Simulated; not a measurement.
# Simulated STM of NH3 on Mg(0001), top site, part 2 of 4

What would an STM show on NH3 on Mg(0001), top site at several biases?

Plane-wave DFT, PBE-D3(BJ), built-in PAW (the session's first sound run).

So far, work function, upper face (eV): step 2 (relaxation) 2.98.

## Step 3: Band densities for the images

This step: plane-wave DFT, PBE-D3(BJ), built-in PAW; Tersoff-Hamann images.

In the Tersoff-Hamann model the current follows the density of the states between the Fermi level and the bias, at the tip's place. That density is a faint tail, so the mesh is dense, empty bands are added and converged tightly, and narrow windows give the spectrum.

Contents of input.yaml:

```yaml
crystal:
  lattice:
    - [9.63, 0.0, 0.0]
    - [4.815, 8.3398246384, 0.0]
    - [0.0, 0.0, 24.5013378067]
  atoms:
    - { symbol: Mg, position: [0.0, 0.0, 0.3469198322] }
    - { symbol: Mg, position: [0.0, 0.33333333, 0.3469198322] }
    - { symbol: Mg, position: [0.0, 0.66666667, 0.3469198322] }
    - { symbol: Mg, position: [0.33333333, 0.0, 0.3469198322] }
    - { symbol: Mg, position: [0.3333333333, 0.3333333333, 0.3469198322] }
    - { symbol: Mg, position: [0.33333333, 0.66666667, 0.3469198322] }
    - { symbol: Mg, position: [0.66666667, 0.0, 0.3469198322] }
    - { symbol: Mg, position: [0.66666667, 0.33333333, 0.3469198322] }
    - { symbol: Mg, position: [0.6666666667, 0.6666666667, 0.3469198322] }
    - { symbol: Mg, position: [0.2229216562, 0.2229566965, 0.4513475206] }
    - { symbol: Mg, position: [0.2229566965, 0.5541216473, 0.4513475206] }
    - { symbol: Mg, position: [0.2197845212, 0.890110598, 0.4530986651] }
    - { symbol: Mg, position: [0.5541216473, 0.2229216562, 0.4513475206] }
    - { symbol: Mg, position: [0.555881358, 0.5559356331, 0.4513581025] }
    - { symbol: Mg, position: [0.5559356331, 0.8881830089, 0.4513581025] }
    - { symbol: Mg, position: [0.8901048807, 0.2197845212, 0.4530986651] }
    - { symbol: Mg, position: [0.8881830089, 0.555881358, 0.4513581025] }
    - { symbol: Mg, position: [0.890110598, 0.8901048807, 0.4530986651] }
    - { symbol: Mg, position: [0.0, 0.0, 0.563357119] }
    - { symbol: Mg, position: [-4.33536e-05, 0.3358479478, 0.5555120246] }
    - { symbol: Mg, position: [-4.14407e-05, 0.6641033014, 0.5554683838] }
    - { symbol: Mg, position: [0.3359381393, -4.14407e-05, 0.5554683838] }
    - { symbol: Mg, position: [0.3333333333, 0.3333333333, 0.5574901313] }
    - { symbol: Mg, position: [0.3358479478, 0.6641954058, 0.5555120246] }
    - { symbol: Mg, position: [0.6641954058, -4.33536e-05, 0.5555120246] }
    - { symbol: Mg, position: [0.6641033014, 0.3359381393, 0.5554683838] }
    - { symbol: Mg, position: [0.6666666667, 0.6666666667, 0.5569294352] }
    - { symbol: "N", position: [0.0, 0.0, 0.6542770813] }
    - { symbol: H, position: [0.0511228078, 0.8856858127, 0.6694596199] }
    - { symbol: H, position: [0.0631913795, 0.0511228078, 0.6694596199] }
    - { symbol: H, position: [0.8856858127, 0.0631913795, 0.6694596199] }
kpoints:
  mp_grid: { grid: [6, 6, 1] }
hamiltonian:
  xc: pbe
  dispersion: d3bj
scf:
  occupations: { method: fermi_dirac, width: 0.05 }
  convergence: { dr2_threshold: 1.0e-09 }
  n_extra_bands: 55
efield:
  axis: 3
  dipole_correction: true
  ramp_position: 0.97
  ramp_width: 0.06
output:
  band_densities:
    - { e_range: [-0.05, 0] }
    - { e_range: [-0.4, 0] }
    - { e_range: [-1.2, 0] }
    - { e_range: [0, 0.05] }
    - { e_range: [0, 0.4] }
    - { e_range: [0, 1.2] }
    - { e_range: [-2.0, -1.8] }
    - { e_range: [-1.8, -1.6] }
    - { e_range: [-1.6, -1.4] }
    - { e_range: [-1.4, -1.2] }
    - { e_range: [-1.2, -1.0] }
    - { e_range: [-1.0, -0.8] }
    - { e_range: [-0.8, -0.6] }
    - { e_range: [-0.6, -0.4] }
    - { e_range: [-0.4, -0.2] }
    - { e_range: [-0.2, 0.0] }
    - { e_range: [0.0, 0.2] }
    - { e_range: [0.2, 0.4] }
    - { e_range: [0.4, 0.6] }
    - { e_range: [0.6, 0.8] }
    - { e_range: [0.8, 1.0] }
    - { e_range: [1.0, 1.2] }
    - { e_range: [1.2, 1.4] }
    - { e_range: [1.4, 1.6] }
    - { e_range: [1.6, 1.8] }
    - { e_range: [1.8, 2.0] }
  band_residual_tolerance: 0.0001
  dos: { projected: true, e_range: [-5, 4] }
  write_potential: true
  write_density: true
  volumetric_format: npy
basis:
  ecutwfc: "600 eV"
```

Command:

```
$ dft run input.yaml --threads 4 --pin off --max-ram 12288MiB --backend cpu --events-out ev --progress --plain --runs-dir out
```

Numbers of over 12 decimals in the logs are rounded to 6 here.

Output:

```text
[...]
Crystal: 31 atoms, lattice volume = 1967.764 Å³
Basis set: ecut = 600 eV, 65695 PW (Γ)
Bands: 194, of which v1, the nominal top of the filled ones, is band 139 counted from 1 (138 counted from 0)
Symmetry: 3 space group operations
[...]
k-points: 8 of 36 (time reversal used)
[...]
SCF iter   1: F=—  HF=-52375.806429 eV  |F-HF|=—  |Δ(HF+E_count)|=         —  Δρ=1.04e-3  dr2=3.15e-1  ethr=1.77e-3  p=0.241 e·Å  D=2.21e-2 V/Å  ΔV_dip=-0.54 eV  dr2_dipole=6.47e-2  V_vac-E_F(+/−)=3.34/3.89 eV  ⟨swp⟩=9.8  Hψ=7598  notcnv=0  defer=102
[...]
SCF iter   9: F=-52375.790368 eV  HF=-52375.790368 eV  |F-HF|=2.91e-11  |Δ(HF+E_count)|=  5.89e-10  Δρ=5.21e-8  dr2=5.99e-11  ethr=1.00e-12  p=0.352 e·Å  D=3.23e-2 V/Å  ΔV_dip=-0.79 eV  dr2_dipole=3.34e-14  V_vac-E_F(+/−)=3.01/3.80 eV  ⟨swp⟩=24.6  Hψ=8808  notcnv=0
SCF 1 converged in 9 iterations: F = -52375.790368 eV  dr2 = 5.99e-11
[...]
WARN: The input density's exchange-correlation potential varies sharply where the density is thin. Do not read a vacuum level from v_tot or v_xc, or from such a field of the output density. On a cell that repeats whose density bears no net charge and no dipole along the vacuum's axis use v_es (v_loc + v_h of the components); under efield.dipole_correction with no amplitude use v_es + v_field, which holds any external [...]
SCF converged after 9 iterations
the last check of whether an eigenvalue changes by more than its tolerance under the output density was not made (no_room)
Free energy (F): -52375.790368 eV
[...]
Internal energy: -52375.653194 eV  (E = F + TS)
E sigma→0 (E₀):  -52375.721781 eV
Entropy (-TS):   -0.137173 eV (-4.425 meV/atom)
Fermi energy:    -0.417673 eV
Dipole field:    D = 0.032327 V/Å  (p = 0.351537 e·Å, saw-weighted, corrected)
Work function:   Φ+ = 3.0109 eV   Φ− = 3.8030 eV
[...]
--- Band table (eV; the first three rows and the last of 8) ---
  k-point 0: bands = [... 135 lower, -0.6543, -0.5974, -0.5974, -0.4723, -0.4723, 0.2457, 0.2457, 0.5617, ... 51 higher]
  k-point 1: bands = [... 135 lower, -0.6486, -0.5333, -0.5205, -0.3506, -0.3365, 0.2017, 0.3642, 0.4247, ... 51 higher]
  k-point 2: bands = [... 135 lower, -0.9693, -0.5204, -0.4824, -0.3987, -0.3854, -0.2855, 0.3163, 0.3465, ... 51 higher]
  k-point 7: bands = [... 135 lower, -0.9232, -0.6705, -0.6704, -0.6481, -0.5624, -0.5535, -0.4448, -0.3252, ... 51 higher]
--- Band densities, each state counted as filled ---
  window                                       electrons  max residual (eV)  cut levels
  e_range: [-0.05, 0]                           1.277778             3.3e-6           0
  e_range: [-0.4, 0]                            6.166667             3.3e-6           0
  e_range: [-1.2, 0]                           16.722222             3.3e-6           0
  e_range: [0, 0.05]                            0.666667             1.6e-6           0
  e_range: [0, 0.4]                             4.333333             2.1e-5           0
  e_range: [0, 1.2]                            15.000000             2.8e-5           0
  e_range: [-2, -1.8]                           1.666667             4.8e-7           0
  e_range: [-1.8, -1.6]                         2.333333             4.6e-7           0
  e_range: [-1.6, -1.4]                         2.500000             5.3e-7           0
  e_range: [-1.4, -1.2]                         1.833333             4.5e-7           0
  e_range: [-1.2, -1]                           2.333333             4.2e-7           0
  e_range: [-1, -0.8]                           2.000000             1.7e-6           0
  e_range: [-0.8, -0.6]                         3.222222             1.6e-6           0
  e_range: [-0.6, -0.4]                         3.000000             7.9e-7           0
  e_range: [-0.4, -0.2]                         1.777778             1.3e-6           0
  e_range: [-0.2, 0]                            4.388889             3.3e-6           0
  e_range: [0, 0.2]                             2.555556             2.1e-5           0
  e_range: [0.2, 0.4]                           1.777778             1.5e-5           0
  e_range: [0.4, 0.6]                           1.666667             1.9e-5           0
  e_range: [0.6, 0.8]                           3.444444             2.3e-5           0
  e_range: [0.8, 1]                             3.277778             2.8e-5           0
  e_range: [1, 1.2]                             2.277778             2.0e-5           0
  e_range: [1.2, 1.4]                           4.166667             3.2e-5           0
  e_range: [1.4, 1.6]                           2.111111             3.1e-5           0
  e_range: [1.6, 1.8]                           3.833333             3.1e-5           0
  e_range: [1.8, 2]                             3.944444             2.3e-5           0
```

Elapsed: 3.8 min, on 4 threads of Arm Neoverse V1, shared host; peak memory 11 GiB; 14 min of CPU time.

Numbers from this step:

```
energy at zero smearing        : -52375.7218 eV
work function, upper face      : 3.011 eV
work function, lower face      : 3.803 eV
dipole along the normal        : 0.3515 e·Å
decay constant at -0.05 V      : 0.9627 Å⁻¹
decay constant at -0.4 V       : 0.9720 Å⁻¹
decay constant at -1.2 V       : 0.9789 Å⁻¹
decay constant at +0.05 V      : 1.009 Å⁻¹
decay constant at +0.4 V       : 0.9529 Å⁻¹
decay constant at +1.2 V       : 0.8839 Å⁻¹
step between the vacuum levels : -0.7920 eV
```

Tip height over the top atom over a1 and a2. Constant current at the density 5.158e-05 e/Å^3, sample bias +1.2 V.

Values in Å, 12 rows by 16 columns, each cell a mean:
```
3.29 3.26 3.16 2.96 2.70 2.43 2.17 2.00 1.94 1.98 2.13 2.35 2.63 2.92 3.12 3.25
3.15 3.18 3.12 2.97 2.74 2.48 2.21 2.02 1.92 1.90 1.96 2.10 2.33 2.62 2.87 3.06
2.88 2.96 2.96 2.87 2.69 2.46 2.21 2.03 1.91 1.86 1.87 1.93 2.06 2.28 2.52 2.74
2.52 2.64 2.69 2.65 2.54 2.38 2.18 2.02 1.91 1.86 1.84 1.86 1.90 2.02 2.18 2.37
2.17 2.27 2.33 2.35 2.30 2.22 2.11 1.99 1.91 1.87 1.85 1.85 1.86 1.89 1.96 2.06
1.98 2.03 2.06 2.08 2.07 2.05 2.01 1.97 1.93 1.91 1.90 1.90 1.90 1.90 1.92 1.95
1.99 1.96 1.94 1.93 1.93 1.93 1.93 1.95 1.97 2.01 2.04 2.05 2.06 2.05 2.04 2.01
2.18 2.09 1.99 1.92 1.89 1.88 1.89 1.94 2.02 2.13 2.23 2.30 2.33 2.34 2.31 2.26
2.55 2.40 2.23 2.06 1.95 1.89 1.89 1.94 2.05 2.22 2.41 2.55 2.66 2.71 2.70 2.64
2.91 2.77 2.57 2.32 2.11 1.98 1.91 1.94 2.04 2.23 2.48 2.70 2.87 2.98 3.02 2.99
3.18 3.06 2.88 2.62 2.36 2.14 1.99 1.95 2.01 2.18 2.44 2.70 2.94 3.11 3.20 3.22
3.30 3.23 3.09 2.85 2.58 2.31 2.09 1.97 1.97 2.08 2.29 2.56 2.84 3.08 3.23 3.30
```
Columns: a1 from 0 to 0.975; rows upwards: a2 from 0 to 0.975.

Tip height over the top atom over a1 and a2. Constant current at the density 8.500e-06 e/Å^3, sample bias -0.05 V.

Values in Å, 12 rows by 16 columns, each cell a mean:
```
3.15 3.13 3.05 2.89 2.69 2.46 2.22 2.07 2.01 2.04 2.19 2.39 2.63 2.86 3.02 3.11
3.04 3.06 3.02 2.90 2.72 2.51 2.29 2.12 2.02 2.00 2.06 2.20 2.39 2.62 2.82 2.96
2.83 2.90 2.90 2.82 2.67 2.50 2.30 2.14 2.04 2.00 2.01 2.06 2.17 2.35 2.54 2.71
2.53 2.63 2.67 2.65 2.55 2.41 2.25 2.12 2.04 2.00 1.99 2.00 2.04 2.12 2.25 2.40
2.21 2.31 2.37 2.39 2.35 2.27 2.16 2.07 2.02 2.00 2.00 2.00 2.00 2.01 2.05 2.12
2.03 2.08 2.13 2.17 2.16 2.13 2.07 2.02 2.00 2.01 2.02 2.04 2.04 2.02 2.01 2.01
2.04 2.02 2.03 2.04 2.05 2.04 2.03 2.01 2.03 2.07 2.12 2.15 2.17 2.15 2.12 2.08
2.23 2.15 2.08 2.03 2.02 2.02 2.02 2.04 2.09 2.18 2.27 2.35 2.39 2.40 2.37 2.31
2.55 2.43 2.29 2.15 2.07 2.03 2.02 2.06 2.14 2.27 2.43 2.56 2.65 2.69 2.68 2.64
2.85 2.74 2.58 2.37 2.20 2.08 2.02 2.04 2.13 2.30 2.50 2.68 2.82 2.91 2.93 2.91
3.06 2.97 2.83 2.62 2.39 2.20 2.06 2.02 2.08 2.24 2.46 2.68 2.87 3.01 3.08 3.09
3.15 3.10 2.99 2.81 2.58 2.35 2.14 2.03 2.02 2.13 2.33 2.57 2.80 2.99 3.10 3.15
```
Columns: a1 from 0 to 0.975; rows upwards: a2 from 0 to 0.975.

Tip height over the top atom over a1 and a2. Constant current at the density 2.019e-05 e/Å^3, sample bias -0.4 V.

Values in Å, 12 rows by 16 columns, each cell a mean:
```
3.04 3.02 2.94 2.80 2.64 2.47 2.33 2.24 2.21 2.23 2.31 2.43 2.59 2.78 2.91 3.01
2.94 2.96 2.92 2.81 2.66 2.50 2.36 2.25 2.20 2.18 2.22 2.30 2.42 2.59 2.74 2.87
2.75 2.81 2.81 2.74 2.63 2.49 2.36 2.26 2.19 2.16 2.16 2.20 2.28 2.39 2.53 2.66
2.53 2.60 2.63 2.61 2.54 2.44 2.34 2.25 2.19 2.15 2.13 2.15 2.18 2.25 2.34 2.44
2.33 2.39 2.43 2.44 2.41 2.36 2.30 2.24 2.19 2.16 2.14 2.14 2.15 2.18 2.22 2.27
2.23 2.25 2.28 2.29 2.29 2.27 2.24 2.22 2.20 2.19 2.18 2.18 2.18 2.19 2.20 2.21
2.23 2.22 2.21 2.20 2.20 2.20 2.20 2.21 2.22 2.24 2.26 2.27 2.27 2.27 2.26 2.25
2.34 2.29 2.24 2.20 2.17 2.17 2.18 2.21 2.25 2.31 2.36 2.40 2.42 2.42 2.41 2.38
2.54 2.46 2.37 2.28 2.21 2.18 2.17 2.21 2.27 2.36 2.46 2.55 2.61 2.64 2.63 2.60
2.77 2.68 2.56 2.42 2.31 2.23 2.19 2.21 2.27 2.37 2.51 2.64 2.75 2.82 2.84 2.82
2.95 2.88 2.76 2.59 2.44 2.32 2.23 2.21 2.25 2.34 2.48 2.64 2.79 2.91 2.97 2.98
3.05 2.99 2.89 2.74 2.56 2.41 2.29 2.22 2.22 2.28 2.40 2.55 2.73 2.89 2.99 3.04
```
Columns: a1 from 0 to 0.975; rows upwards: a2 from 0 to 0.975.

Tip height over the top atom over a1 and a2. Constant current at the density 3.419e-05 e/Å^3, sample bias -1.2 V.

Ten even steps from '_' (2.13 Å) to '@' (3.07 Å):
```
@@@@@@@@%%##**++==--::....______....::--==++##%%%%@@@@
@@@@@@@@%%##**++==--::....________..::::--++**##%%%%@@
@@@@@@@@%%##**++==--::....________....::--==++**##%%%%
%%%%%%%%%%##**++==--::....__________....::--==++**##%%
##%%%%%%####**++==--::....____________....::--==++**##
**########****++==--::....______________....::--==++++
++++********++====--::....________________....::--====
====++++++++++==----::....__________________....::----
----==========----::::....____________________....::::
::::------------::::::....______________________......
....::::::::::::::::......________________________....
........::::::::..........____________________________
__......................______________________________
________............__________________________________
______________________________........................
......______________________..........................
........____________________......::::::::::::::::::::
::::......________________......::::::--------------::
----::::....______________......::------============--
====----::....____________....::::--====++++++++++++++
++++====--::....__________....::::--==++++************
##**++++==--::....________....::::--==++****##########
%%####**++==--::....________....::--==++**####%%%%%%%%
%%%%####**++==--::....______....::--==++**##%%%%@@@@@@
@@@@%%####**==--::::....____....::--==++**##%%%%@@@@@@
@@@@@@%%##**++==--::....______....::--==++**##%%@@@@@@
@@@@@@%%%%##**==--::::....____....::--==++**##%%@@@@@@
```
Columns: a1 from 0 to 0.975; rows upwards: a2 from 0 to 0.975.

Density over a1 and a2. Constant height 4 Å over the top atom, sample bias +0.4 V.

Ten even steps from '0' (0.31 × 1e-6 e/Å³) to '9' (2.48 × 1e-6 e/Å³):
```
999875432110000001123456899
999876532210000000112345789
888876543211000000011234678
777776543211000000001223456
666665443211000000001122345
455555433211000000000112234
344444332211000000000011223
233333322111000000000000112
122222222110000000000000011
111222211110000000000000001
011111111100000000000000000
000011110000000000000000000
000000000000000000000000000
000000000000000000000000000
000000000000000000000000000
000000000000000000011111100
100000000000000001111111111
111000000000000011122222221
211100000000000111222333322
322110000000000111233344433
433211000000000112234455554
544321100000000112234556665
665432110000000112234567777
876543211000000012234567888
987654321100000011234567899
998765322100000001234567899
999865432110000001123467899
```
Columns: a1 from 0 to 0.975; rows upwards: a2 from 0 to 0.975.

Table of local density of states 4 A over the top atom by energy, zero at the Fermi level; values in e/(Å³ eV):

```csv
energy (eV),mean over the cell,over H (atom 29),over N (atom 28),over Mg (atom 19)
-1.90,1.7e-7,7.5e-7,9.5e-7,9.5e-7
-1.70,1.2e-7,5.5e-7,7.1e-7,7.1e-7
-1.50,6.8e-8,2.7e-7,3.5e-7,3.5e-7
-1.30,1.6e-7,8.1e-7,1.0e-6,1.0e-6
-1.10,7.3e-8,3.3e-7,4.3e-7,4.3e-7
-0.90,1.4e-7,3.5e-7,4.4e-7,4.4e-7
-0.70,1.3e-6,2.4e-6,2.7e-6,2.7e-6
-0.50,2.3e-6,5.8e-6,6.6e-6,6.6e-6
-0.30,2.8e-6,6.1e-6,6.8e-6,6.8e-6
-0.10,3.1e-6,7.8e-6,8.8e-6,8.8e-6
-0.03,1.0e-5,2.9e-5,3.3e-5,3.3e-5
0.03,2.8e-8,3.9e-8,2.9e-8,2.9e-8
0.10,1.2e-6,3.4e-6,3.9e-6,3.9e-6
0.30,2.8e-6,7.5e-6,8.5e-6,8.5e-6
0.50,2.4e-6,9.1e-6,1.1e-5,1.1e-5
0.70,4.4e-6,1.3e-5,1.5e-5,1.5e-5
0.90,2.9e-6,1.1e-5,1.3e-5,1.3e-5
1.10,5.1e-6,2.0e-5,2.3e-5,2.3e-5
1.30,5.9e-6,2.0e-5,2.3e-5,2.3e-5
1.50,1.6e-4,3.0e-4,3.2e-4,3.2e-4
1.70,2.6e-4,5.0e-4,5.4e-4,5.4e-4
1.90,3.9e-4,0.00100,0.00111,0.00111
```

States from 0 to 0.05 eV. Planar mean of the window's density against height over the top atom:

```csv
height over the top atom (Å),planar mean of the window's density (e/Å³)
1.50,2.4e-7
1.75,1.4e-7
2.00,8.1e-8
2.25,4.8e-8
2.50,2.9e-8
2.75,1.7e-8
3.00,1.0e-8
3.25,6.3e-9
3.50,3.8e-9
3.75,2.3e-9
4.00,1.4e-9
4.25,8.4e-10
4.50,5.0e-10
4.75,3.0e-10
5.00,1.8e-10
5.25,1.1e-10
5.50,6.6e-11
5.75,3.9e-11
6.00,2.3e-11
6.25,1.3e-11
6.50,7.4e-12
6.75,3.9e-12
```

Projected DOS per atom over height of the atomic layer and energy from the Fermi level. Layers: Mg9 Mg9 Mg9 H3N from below.

Values in states/eV, 22 rows by 4 columns, each cell a mean:
```
0.088 0.072 0.076 0.181
0.049 0.042 0.052 0.143
0.065 0.048 0.059 0.102
0.093 0.047 0.089 0.147
0.099 0.107 0.095 0.117
0.089 0.095 0.098 0.203
0.156 0.122 0.143 0.042
0.188 0.197 0.174 0.030
0.163 0.065 0.161 0.032
0.115 0.084 0.116 0.035
0.122 0.145 0.119 0.032
0.230 0.198 0.229 0.028
0.274 0.341 0.272 0.011
0.275 0.205 0.273 0.011
0.315 0.340 0.315 0.017
0.346 0.249 0.343 0.018
0.366 0.365 0.363 0.018
0.229 0.217 0.222 0.007
0.304 0.178 0.292 0.021
0.230 0.221 0.218 0.021
0.275 0.232 0.256 0.044
0.249 0.218 0.234 0.068
```
Columns: height of the atomic layer (Å) from 8.5 to 16.3; rows upwards: energy from the Fermi level (eV) from -4.97 to 3.92.

Band density in the ca plane at fractional y = 1.000, with atoms of Mg and N within 0.2 Å of it.

Ten steps, logarithmic in the rise over the least value, from '0' (0.00 × 1e-2 Å⁻³) to '9' (1.11 × 1e-2 Å⁻³), each cell a mean:
```
56566641356776455213796311111000000000000000
55666641356776544432354222110000000000000000
66666642256666655553212222210000000000000000
66666652246666666655433332110000000000000000
66666653245666566665544322110000000000000000
55566653245666556666543321100000000000000000
55566653235665455666543321100000000000000000
66466654235665565666543221000000000000000000
56466654235665565666543211000000000000000000
54566654235666555665543211000000000000000000
65566664235666666665443210000000000000000000
65566664235666666665432210000000000000000000
65566664235666666665432210000000000000000000
55566664235666656665543210000000000000000000
55566654235665555666543211000000000000000000
66466654235665575666543211000000000000000000
56466654235665565666543221100000000000000000
55566653235665556666544321100000000000000000
65666653245666566666544322110000000000000000
66666653245666566665544332110000000000000000
66666642246666656654333332210000000000000000
55666642356776555542122222210000000000000000
45566641356776544322675212111000000000000000
66566641356776456304896311111000000000000000
```
Columns run along c (16.0 Å, from fractional 0.34 to 0.99 of the cell), rows up along a (9.6 Å). Atoms in or near the plane, at fractional coordinates: Mg at (0.35, 0.00), Mg at (0.35, 0.33), Mg at (0.35, 0.67), Mg at (0.56, 0.00), Mg at (0.56, 0.34), Mg at (0.56, 0.66), N at (0.65, 0.00).

(Part 2 of 4 ends here.)

[Logs are printed without paths, hosts, clocks, repeated set-up lines and the standing remarks that a program may print on its own settings, such as how far it seeks lower states.]

[Hosts, paths, dates, database ids (printed as entryN), source tags and the programs' standing remarks are cut or masked in the printed files.]
